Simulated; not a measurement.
Records of electronic-structure calculations.

**Relaxing 1/2<111> screw dislocation dipole in Li (120 atoms)**

The cell holds 120 atoms: 120 Li. Cell: a = 34.391 Å, b = 24.866 Å, c = 3.040 Å, α = 93.5°, β = 90.0°, γ = 90.0°. It derives from Li (bcc). bcc Li (a = 3.51 A), x, y, z along [11-2], [-110], [111], 4 x 5 x 1 periods; two opposite 1/2<111> screw dislocations along z, half a cell apart on one glide plane, laid by the isotropic elastic field summed over images, cell tilted by half the Burgers vector, displaced by a Gaussian of 0.02 A; then relaxed.

- method: Kohn-Sham DFT, PBE, PAW (set soft_2), plane waves
- program: unnamed code
- settings of one run: cutoff 420 eV, 1×1×7 k-mesh, cold occupations, smearing width 0.15 eV, threads 4, repeats 1×1×1
- cost: 3 runs, 15 min in all on 4 threads of Arm Neoverse V1, shared host (the runs of this entry)
- notes: The program’s warnings: slots ram shed. 29 levels are partly filled, by over 2 % (on the run’s k-points), as in a metal. The host structure and its lattice constant were typed by rule, without a check against the phase diagram.
- energy change in the relaxation: -1.712 meV/atom
- r.m.s. displacement: 0.183 Å
- largest displacement: 0.298 Å
- free energy per atom: -204.6845 eV/atom
- density: 0.533 g/cm³
- pressure: -0.8348 GPa
- r.m.s. force component: 0.00166 eV/Å
- wall time of the 3 DFT runs: 15 min

Relaxation lowers the energy by 1.71 meV/atom and moves atoms by 0.18 Å r.m.s.; the r.m.s. force component goes from 0.027 to 0.0017 eV/Å. First to last step the energy falls by 0.205 eV; the largest move, 0.30 Å, is that of Li3, with 1 other atom within 2 % of it.

[Hosts, paths, dates, database ids (printed as entryN), source tags and the programs' standing remarks are cut or masked in the printed files.]
